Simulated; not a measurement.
**Bi2Te2S quintuple layer monolayer in a perpendicular field**

What dipole does a perpendicular field induce in the Bi2Te2S quintuple layer monolayer, and does the gap follow? A positive field points along +c.

Program: an electronic-structure code. Level of theory: plane-wave DFT, PBE-D3(BJ), built-in PAW. Results are calculated unless marked as measured.

## (1) Starting point

The cell holds 5 atoms: 2 Te, 2 Bi and 1 S. Its edges and angles: a = 4.250 Å, b = 4.250 Å, c = 45.400 Å, α = 90.0°, β = 90.0°, γ = 120.0°. Vacuum lies along c.

## (2) Relaxation

The starting cell is a guess, so the in-plane lattice and the atoms are relaxed first, with the slab cut off from its images along the normal.

input.yaml reads:

```yaml
crystal:
  lattice:
    - [4.25, 0.0, 0.0]
    - [-2.125, 3.6806079661, 0.0]
    - [0.0, 0.0, 45.4000000022]
  atoms:
    - { symbol: Te, position: [0.3333333333, 0.6666666667, 0.4207048458] }
    - { symbol: Bi, position: [0.6666666667, 0.3333333333, 0.4570484581] }
    - { symbol: S, position: [0.0, 0.0, 0.5] }
    - { symbol: Bi, position: [0.3333333333, 0.6666666667, 0.5429515419] }
    - { symbol: Te, position: [0.6666666667, 0.3333333333, 0.5792951542] }
  periodic: [true, true, false]
kpoints:
  mp_grid: { grid: [12, 12, 1] }
hamiltonian:
  xc: pbe
  dispersion: d3bj
scf:
  occupations: { method: fermi_dirac, width: 0.05 }
  convergence: { dr2_threshold: 1.0e-09 }
relax:
  f_tol: 0.004
  max_steps: 90
  cell: {}
output:
  write_potential: true
  write_density: true
  volumetric_format: npy
```

Run with:

```sh
> dft run input.yaml --threads 2 --pin off --max-ram 3072MiB --backend cpu --events-out ev --progress --plain --runs-dir out
```

Numbers of over 12 decimals in the logs are rounded to 6 here.

What it wrote:

```text
Warning: relax.cell: scf.convergence.dr2_threshold = 1e-9 eV is looser than the 1.69010275792e-10 eV advised for a relaxation that steers and ends on the stress (1e-10 eV for each atom of the cell: 5, times the square of relax.cell.stress_2d_tol = 0.05 N/m over 17.2 Å (the atoms' height at the walk's start and 5 Å past either face), 2.907e-2 GPa, over a crystal's default 0.05). What an SCF threshold leaves in a stress goes as its square root, and in the free energy as the threshold itself, and one threshold admits the most on a small cell: [figures from the program's tests cut] Set scf.convergence.dr2_threshold to 1.69010275792e-10 eV or tighter. [rest of the remark cut]
Engine: dft, x86_64-unknown-linux-gnu
Pseudopotentials: kind: paw
Pseudopotential: Te, paw, valence charge 16, recommended cutoff 420 eV (normal), Te.paw
Pseudopotential: Bi, paw, valence charge 15, recommended cutoff 420 eV (normal), Bi.paw
Pseudopotential: S, paw, valence charge 6, recommended cutoff 420 eV (normal), S.paw
Functional definition: PBE
  parameter kappa = 0.804
  parameter beta = 0.066725
  exchange = pbe_x(kappa = kappa, mu = beta*pi^2/3)
  correlation = pbe_c(beta = beta)
Crystal: 5 atoms, lattice volume = 710.173 Å³
Basis set: ecut = 420 eV, 13825 PW (Γ), exchange–correlation on 60×60×640 points (8 copies of the dense FFT grid, shifted against one another)
Bands: 41, of which v1, the nominal top of the filled ones, is band 34 counted from 1 (33 counted from 0)
Symmetry: 12 space group operations
Space group: P-3m1 (ITA 164), of the structure as read, at distance tolerance 8.9e-5 Å
k-points: 19 of 144
Non-local potential: Te, projectors of the file, l = 0: 2, l = 1: 2, l = 2: 2, l = 3: 2
Non-local potential: Bi, projectors of the file, l = 0: 2, l = 1: 2, l = 2: 2, l = 3: 2
Non-local potential: S, projectors of the file, l = 0: 2, l = 1: 2, l = 2: 2
PAW form: soft (Blöchl's): semilocal exchange-correlation on the pseudo side does not see the compensation charge
PAW one-centre angular grid: Te, 590 points (default); XC on 64 Gauss nodes
PAW one-centre angular grid: Bi, 590 points (default); XC on 64 Gauss nodes
PAW one-centre angular grid: S, 110 points (default); XC on 64 Gauss nodes
Initial density: superposition of atomic densities (neutral atoms: chi_scale 0, normalization atom), corrected by the library's trained network
Initial wavefunctions: pseudopotential atomic-orbital guess
Functional: x = pbe(κ = 0.804, μ = 0.219515), c = pbe(β = 0.066725)
SCF iter   1: F=—  HF=-39657.889430 eV  |F-HF|=—  |Δ(HF+E_count)|=         —  Δρ=7.26e-4  dr2=3.40e-2  ethr=1.77e-3  ⟨swp⟩=18.7  Hψ=5354  notcnv=0
preconditioner: auto → Resta (q_TF=auto, 1.845 Å⁻¹)  ε∞=1.8  [insulator: Δε(μ)=0.935 eV  Ē_g=8.277 eV  σ=0.050 eV  W_gap=1.00  n_scr=92 (ndim 8)  ℏωp=7.4 eV  f_vac=0.751  D(μ)=0.00/eV (n_scr^D=0)  ε∞_Penn≈1.8  vacuum switching on, ρ_ref=5.0e-3 e/Å³]
SCF iter   2: F=—  HF=-39657.897277 eV  |F-HF|=—  |Δ(HF+E_count)|=   7.85e-3  Δρ=1.10e-3  dr2=8.50e-2  ethr=5.00e-5  ⟨swp⟩=4.1  Hψ=2091  notcnv=0  defer=21
SCF iter   3: F=—  HF=-39657.888713 eV  |F-HF|=—  |Δ(HF+E_count)|=   8.56e-3  Δρ=3.03e-4  dr2=2.15e-3  ethr=5.00e-5  ⟨swp⟩=2.9  Hψ=1057  notcnv=0  defer=21
SCF iter   4: F=—  HF=-39657.889077 eV  |F-HF|=—  |Δ(HF+E_count)|=   3.64e-4  Δρ=1.40e-4  dr2=1.42e-4  ethr=3.16e-6  ⟨swp⟩=3.7  Hψ=1479  notcnv=0  defer=21
SCF iter   5: F=—  HF=-39657.889436 eV  |F-HF|=—  |Δ(HF+E_count)|=   3.58e-4  Δρ=5.51e-5  dr2=1.97e-5  ethr=2.09e-7  ⟨swp⟩=3.3  Hψ=1460  notcnv=0  defer=21
SCF iter   6: F=—  HF=-39657.889503 eV  |F-HF|=—  |Δ(HF+E_count)|=   6.72e-5  Δρ=1.89e-5  dr2=4.76e-6  ethr=2.90e-8  ⟨swp⟩=3.5  Hψ=1568  notcnv=0  defer=21
SCF iter   7: F=—  HF=-39657.889283 eV  |F-HF|=—  |Δ(HF+E_count)|=   2.19e-4  Δρ=4.35e-6  dr2=1.55e-7  ethr=7.00e-9  ⟨swp⟩=3.1  Hψ=1612  notcnv=0  defer=21
SCF iter   8: F=—  HF=-39657.889284 eV  |F-HF|=—  |Δ(HF+E_count)|=   1.45e-7  Δρ=1.47e-6  dr2=2.00e-8  ethr=2.29e-10  ⟨swp⟩=3.2  Hψ=1671  notcnv=0  defer=21
SCF iter   9: F=—  HF=-39657.889284 eV  |F-HF|=—  |Δ(HF+E_count)|=   3.37e-8  Δρ=4.90e-7  dr2=2.70e-9  ethr=2.94e-11  ⟨swp⟩=3.6  Hψ=1665  notcnv=0  defer=21
SCF iter  10: F=-39657.889284 eV  HF=-39657.889284 eV  |F-HF|=8.15e-10  |Δ(HF+E_count)|=   2.28e-9  Δρ=9.50e-8  dr2=5.66e-11  ethr=1.47e-12  ⟨swp⟩=11.5  Hψ=5723  notcnv=0
SCF 1 converged in 10 iterations: F = -39657.889284 eV  dr2 = 5.66e-11
  greatest PAW one-centre occupation: 0.998 electrons in one spin orbital (limit 2), on the Te atom at site 4 (counted from 0), in its partial waves of l = 2
relax step   1: F+E_penalty+E_count = -39657.88928354 eV  Δ(F+E_penalty+E_count) = +0.000e0 eV  max|allowed force component| = 1.722e0 eV/Å  Δτ_max = 0.0000 Å  P = +0.435 N/m  Ω = 710.173 Å³  fix = [c, alpha, beta]  reactions: c +0.000 N/m  (10 SCF iters, accepted)
Crystal: 5 atoms, lattice volume = 707.611 Å³
Basis set: ecut = 420 eV, 13777 PW (Γ), exchange–correlation on 60×60×640 points (8 copies of the dense FFT grid, shifted against one another)
Initial density: handed on by an earlier stage of this run
Initial wavefunctions: those handed on with the density
iter 1 solved again at ethr=1.74e-3 eV; its pass at ethr=3.10e-3 eV (dr2=1.19e0 eV) is discarded
SCF iter   1: F=—  HF=-39658.250205 eV  |F-HF|=—  |Δ(HF+E_count)|=         —  Δρ=3.83e-3  dr2=1.19e0  ethr=1.74e-3  ⟨swp⟩=1.7  Hψ=4599  notcnv=0
preconditioner: auto → Resta (q_TF=auto, 1.846 Å⁻¹)  ε∞=1.8  [insulator: Δε(μ)=1.143 eV  Ē_g=8.129 eV  σ=0.050 eV  W_gap=1.00  n_scr=92 (ndim 8)  ℏωp=7.4 eV  f_vac=0.749  D(μ)=0.00/eV (n_scr^D=0)  ε∞_Penn≈1.8  vacuum switching on, ρ_ref=4.8e-3 e/Å³]
SCF iter   2: F=—  HF=-39658.575864 eV  |F-HF|=—  |Δ(HF+E_count)|=   3.26e-1  Δρ=8.62e-3  dr2=5.44e0  ethr=1.74e-3  ⟨swp⟩=6.2  Hψ=2034  notcnv=0  defer=5  recentre
SCF iter   3: F=—  HF=-39658.128477 eV  |F-HF|=—  |Δ(HF+E_count)|=   4.47e-1  Δρ=1.86e-3  dr2=1.44e-1  ethr=1.74e-3  ⟨swp⟩=4.1  Hψ=1422  notcnv=0  defer=18
SCF iter   4: F=—  HF=-39658.108871 eV  |F-HF|=—  |Δ(HF+E_count)|=   1.96e-2  Δρ=6.90e-4  dr2=5.05e-3  ethr=2.11e-4  ⟨swp⟩=3.4  Hψ=1282  notcnv=0  defer=18
SCF iter   5: F=—  HF=-39658.108681 eV  |F-HF|=—  |Δ(HF+E_count)|=   1.90e-4  Δρ=2.29e-4  dr2=4.22e-4  ethr=7.43e-6  ⟨swp⟩=3.2  Hψ=1274  notcnv=0  defer=18
SCF iter   6: F=—  HF=-39658.108791 eV  |F-HF|=—  |Δ(HF+E_count)|=   1.09e-4  Δρ=4.98e-5  dr2=2.53e-5  ethr=6.20e-7  ⟨swp⟩=3.2  Hψ=1692  notcnv=0  defer=18
SCF iter   7: F=—  HF=-39658.108829 eV  |F-HF|=—  |Δ(HF+E_count)|=   3.83e-5  Δρ=1.24e-5  dr2=1.34e-6  ethr=3.72e-8  ⟨swp⟩=3.1  Hψ=1659  notcnv=0  defer=18
[...]
SCF iter   4: F=—  HF=-39658.199759 eV  |F-HF|=—  |Δ(HF+E_count)|=   1.73e-3  Δρ=5.11e-4  dr2=1.04e-3  ethr=3.25e-5  ⟨swp⟩=1.8  Hψ=1044  notcnv=0  defer=3
SCF iter   5: F=—  HF=-39658.199849 eV  |F-HF|=—  |Δ(HF+E_count)|=   9.01e-5  Δρ=6.83e-5  dr2=2.75e-5  ethr=1.53e-6  ⟨swp⟩=3.1  Hψ=1373  notcnv=0  defer=4
SCF iter   6: F=—  HF=-39658.199887 eV  |F-HF|=—  |Δ(HF+E_count)|=   3.80e-5  Δρ=1.89e-5  dr2=1.74e-6  ethr=4.04e-8  ⟨swp⟩=3.6  Hψ=1729  notcnv=0  defer=4
SCF iter   7: F=—  HF=-39658.199662 eV  |F-HF|=—  |Δ(HF+E_count)|=   2.25e-4  Δρ=3.86e-6  dr2=1.20e-7  ethr=2.55e-9  ⟨swp⟩=3.3  Hψ=1768  notcnv=0  defer=4
SCF iter   8: F=—  HF=-39658.199662 eV  |F-HF|=—  |Δ(HF+E_count)|=   5.27e-8  Δρ=1.37e-6  dr2=1.27e-8  ethr=1.77e-10  ⟨swp⟩=2.6  Hψ=1529  notcnv=0  defer=4
SCF iter   9: F=—  HF=-39658.199662 eV  |F-HF|=—  |Δ(HF+E_count)|=   1.98e-8  Δρ=4.24e-7  dr2=1.25e-9  ethr=1.86e-11  ⟨swp⟩=3.9  Hψ=1714  notcnv=0  defer=4
SCF iter  10: F=-39658.199662 eV  HF=-39658.199662 eV  |F-HF|=7.28e-12  |Δ(HF+E_count)|=   3.84e-9  Δρ=8.59e-8  dr2=3.93e-11  ethr=1.47e-12  ⟨swp⟩=11.5  Hψ=5651  notcnv=0
SCF 3 converged in 10 iterations: F = -39658.199662 eV  dr2 = 3.93e-11
relax step   3: F+E_penalty+E_count = -39658.19966202 eV  Δ(F+E_penalty+E_count) = -9.106e-2 eV  max|allowed force component| = 6.636e-2 eV/Å  Δτ_max = 0.1790 Å  P = -0.413 N/m  Ω = 713.288 Å³  energy of the carried Pulay correction = -1.122e-4 eV  fix = [c, alpha, beta]  reactions: c -0.000 N/m  (10 SCF iters, accepted)
[...]
relax step   4: F+E_penalty+E_count = -39658.20491068 eV  Δ(F+E_penalty+E_count) = -5.249e-3 eV  max|allowed force component| = 1.655e-2 eV/Å  Δτ_max = 0.0399 Å  P = -0.253 N/m  Ω = 706.733 Å³  energy of the carried Pulay correction = +1.245e-4 eV  fix = [c, alpha, beta]  reactions: c -0.000 N/m  (9 SCF iters, accepted)
[...]
relax step   5: F+E_penalty+E_count = -39658.20569328 eV  Δ(F+E_penalty+E_count) = -7.826e-4 eV  max|allowed force component| = 5.601e-3 eV/Å  Δτ_max = 0.0085 Å  P = -0.051 N/m  Ω = 703.268 Å³  energy of the carried Pulay correction = +2.505e-4 eV  fix = [c, alpha, beta]  reactions: c -0.000 N/m  (7 SCF iters, accepted)
[...]
relax step   6: F+E_penalty+E_count = -39658.20573718 eV  Δ(F+E_penalty+E_count) = -4.390e-5 eV  max|allowed force component| = 4.125e-4 eV/Å  Δτ_max = 0.0009 Å  P = -0.005 N/m  Ω = 702.761 Å³  energy of the carried Pulay correction = +2.690e-4 eV  fix = [c, alpha, beta]  reactions: c -0.000 N/m  (6 SCF iters, accepted)
Initial wavefunctions: pseudopotential atomic-orbital guess (no wavefunctions were taken with the density)
iter 1 solved again at ethr=1.99e-6 eV; its pass at ethr=3.10e-3 eV (dr2=1.36e-3 eV) is discarded
SCF iter   1: F=—  HF=-39658.205690 eV  |F-HF|=—  |Δ(HF+E_count)|=         —  Δρ=5.80e-6  dr2=5.16e-8  ethr=1.99e-6  ⟨swp⟩=5.6  Hψ=8075  notcnv=0
eigensolver tolerance schedule: the retry pair's looser diagonalisation over-reported the residual by 26303.25 of it (diagonalisation noise at an unbounded share of the residual, at the tolerance the schedule requests for it); recorded, not acted on — ethr = c·dr2/N_el stays at c = 1.0e-1
preconditioner: auto → Resta (q_TF=auto, 1.849 Å⁻¹)  ε∞=1.8  [insulator: Δε(μ)=0.989 eV  Ē_g=8.339 eV  σ=0.050 eV  W_gap=1.00  n_scr=80 (ndim 8)  ℏωp=7.4 eV  f_vac=0.756  D(μ)=0.00/eV (n_scr^D=0)  ε∞_Penn≈1.8  vacuum switching on, ρ_ref=5.0e-3 e/Å³]
SCF iter   2: F=—  HF=-39658.205467 eV  |F-HF|=—  |Δ(HF+E_count)|=   2.24e-4  Δρ=2.91e-6  dr2=2.16e-8  ethr=7.58e-11  ⟨swp⟩=6.2  Hψ=3315  notcnv=0
SCF iter   3: F=—  HF=-39658.205467 eV  |F-HF|=—  |Δ(HF+E_count)|=   8.93e-9  Δρ=1.20e-6  dr2=8.09e-9  ethr=3.18e-11  ⟨swp⟩=3.4  Hψ=1444  notcnv=0
SCF iter   4: F=—  HF=-39658.205467 eV  |F-HF|=—  |Δ(HF+E_count)|=   3.74e-9  Δρ=6.37e-7  dr2=2.17e-8  ethr=1.19e-11  ⟨swp⟩=3.3  Hψ=1555  notcnv=0  recentre
SCF iter   5: F=—  HF=-39658.205467 eV  |F-HF|=—  |Δ(HF+E_count)|=   1.71e-9  Δρ=3.37e-7  dr2=1.92e-9  ethr=1.19e-11  ⟨swp⟩=2.3  Hψ=976  notcnv=0
SCF iter   6: F=-39658.205467 eV  HF=-39658.205467 eV  |F-HF|=2.98e-10  |Δ(HF+E_count)|=    0.00e0  Δρ=7.77e-8  dr2=1.83e-11  ethr=1.47e-12  ⟨swp⟩=17.5  Hψ=6138  notcnv=0
SCF 7 converged in 6 iterations: F = -39658.205467 eV  dr2 = 1.83e-11
relax step   7: F+E_penalty+E_count = -39658.20546674 eV  Δ(F+E_penalty+E_count) = +2.704e-4 eV  max|allowed force component| = 4.287e-4 eV/Å  Δτ_max = 0.0000 Å  P = -0.005 N/m  Ω = 702.761 Å³  fix = [c, alpha, beta]  reactions: c -0.000 N/m  stress off target by 4.64e-3 N/m on what of the cell is left free  SCF on the basis re-selected at this cell (its energy is not comparable with the rows above)  (6 SCF iters)
basis re-selected at this cell: Δ(F+E_penalty+E_count) = +2.704e-4 eV, ΔP = +0.000 N/m vs the last step (what re-selecting the basis moved, of the pressure what is left beyond the Pulay correction that the steps carried, after the strain that the cell walked since its last selection, with what the two solves' SCF thresholds leave and, on support functions, any second-order correction that the steps lacked; it is no m [...]
SCF converged after 6 iterations
Free energy (F): -39658.205467 eV
Harris-Foulkes:  -39658.205467 eV  (|F-HF|=2.98e-10)
Internal energy: -39658.205464 eV  (E = F + TS)
E sigma→0 (E₀):  -39658.205465 eV
Entropy (-TS):   -0.000003 eV (-0.001 meV/atom)
Fermi energy:    -4.841375 eV
--- Per-component energies (eV) ---
  E_band       = -1677.167726
  E_kinetic    = 1069.268528
  E_local      = -227741.141474  (includes V_loc(G=0)·N_el)
  E_nonlocal   = 531.484762
  E_hartree    = 113192.158901
  E_xc         = -649.048030
  E_vxc        = -584.683063  (∫ρ·V_xc dr)
  E_paw        = -31250.330402  (= ΣΔE_a)
  E_vpaw       = -1336.413074  (= ΣTr[D̂ρ^β])
  E_aug_tail   = -0.001252  (compensation charges beyond the density's cutoff)
  E_ewald      = 105191.112798
  E_disp       = -1.709296  (pairwise vdW)
  E_smearing   = -0.000003  (= −TS)
  E_closure    = 0.000000  (closes the sum)
  Σ components = -39658.205467   (vs F -39658.205467, Δ=0.00e0)
--- Forces (eV/Å), atoms counted from 1 ---
  atom   1  Te     0.00000000     0.00000000     0.00037077
  atom   2  Bi     0.00000000     0.00000000     0.00042871
  atom   3  S     -0.00000000    -0.00000000     0.00000000
  atom   4  Bi    -0.00000000    -0.00000000    -0.00042871
  atom   5  Te    -0.00000000    -0.00000000    -0.00037077
  max |Σ_I F_I| component: 5.78e-19 eV/Å
--- 2D stress c σ (N/m, compression-positive) ---
       -0.004641      -0.000000      -0.000000
       -0.000000      -0.004641      -0.000000
       -0.000000      -0.000000      -0.000000
  P = ½ c Tr σ = -0.0046 N/m
--- Band table (eV; the first three rows and the last of 19) ---
  k-point 0: bands = [... 30 lower, -5.9277, -5.8078, -5.6521, -5.6521, -4.4077, -3.5540, -3.5540, -2.7891, ... 3 higher]
  k-point 1: bands = [... 30 lower, -6.1008, -6.0118, -5.7034, -5.3966, -4.0008, -3.5248, -3.4309, -2.6506, ... 3 higher]
  k-point 2: bands = [... 30 lower, -6.2646, -5.8349, -5.7949, -5.6637, -3.7915, -3.1542, -2.9638, -2.4978, ... 3 higher]
  k-point 18: bands = [... 30 lower, -7.5550, -6.7906, -5.8972, -5.8972, -3.4076, -2.2459, -2.2459, -1.6816, ... 3 higher]
  the weakly bound empty levels are not read free of the cell's end (no_gap_told)
--- Relaxed structure (6 steps of the walk, 6 accepted, 1 SCFs on fresh bases) ---
  F+E_penalty+E_count = -39658.20546674 eV   max|allowed force component| = 4.287e-4 eV/Å   (the final SCF, on the basis selected at the relaxed cell)
  cell:  # Å, volume = 702.7608 Å³
    - [4.227762, 0.0, 0]
    - [-2.113881, 3.661349, 0]
    - [0, 0, 45.4000000022]
  atoms:
    - { symbol: Te, position: [0.333333, 0.666667, 0.422214] }
    - { symbol: Bi, position: [0.666667, 0.333333, 0.461823] }
    - { symbol: S, position: [0, 0, 0.5] }
    - { symbol: Bi, position: [0.333333, 0.666667, 0.538177] }
    - { symbol: Te, position: [0.666667, 0.333333, 0.577786] }
```

Run time: 94 s. Hardware: 2 threads of Intel Xeon Platinum 8375C at 2.90GHz (Ice Lake), shared host; peak memory 1.2 GiB.

The steps of the relaxation:

```csv
step,energy less that of the first step (eV),largest force component (eV/Å),volume (Å³)
1,0.0000,1.7222,710.17
2,-0.2193,0.7676,707.61
3,-0.3104,0.0664,713.29
4,-0.3156,0.0165,706.73
5,-0.3164,0.0056,703.27
6,-0.3165,0.0004,702.76
7*,-0.3162,0.0004,702.76
```

Relaxation steps marked * repeat the geometry before them on a plane-wave basis chosen anew for their cell, so energy and pressure can jump there.

The run keeps the 12 symmetry operations that it works with, so distortions that break them were not tested.

```csv
cell as run,before,after,change
a (Å),4.250,4.228,-0.5 %
b (Å),4.250,4.228,-0.5 %
```

The atoms that moved most (Å, along periodic axes as changes of fractional coordinates times the final cell, across vacuum about the mean position):

```csv
atom,dx,dy,dz,length
Bi4,0.000,0.000,-0.217,0.217
Bi2,0.000,0.000,0.217,0.217
Te5,0.000,0.000,-0.069,0.069
Te1,0.000,0.000,0.069,0.069
```

The relaxed structure:

```xyz
5
Lattice="4.2278 0.0000 0.0000 -2.1139 3.6613 0.0000 0.0000 0.0000 45.4000" Properties=species:S:1:pos:R:3
Te    0.0000    2.4409   19.1685
Bi    2.1139    1.2204   20.9668
S     0.0000    0.0000   22.7000
Bi    0.0000    2.4409   24.4332
Te    2.1139    1.2204   26.2315
```

The lattice constant a goes from 4.250 to 4.228 Å.

(Continued in part 2 of 2.)

[Logs are printed without paths, hosts, clocks, repeated set-up lines and the standing remarks that a program may print on its own settings, such as how far it seeks lower states.]

[Hosts, paths, dates, database ids (printed as entryN), source tags and the programs' standing remarks are cut or masked in the printed files.]

[Maps of the electrostatic potential energy from the program leave out the sawtooth potential of an applied field or a dipole correction, so their vacuum need not be flat; planar profiles and work functions include it.]
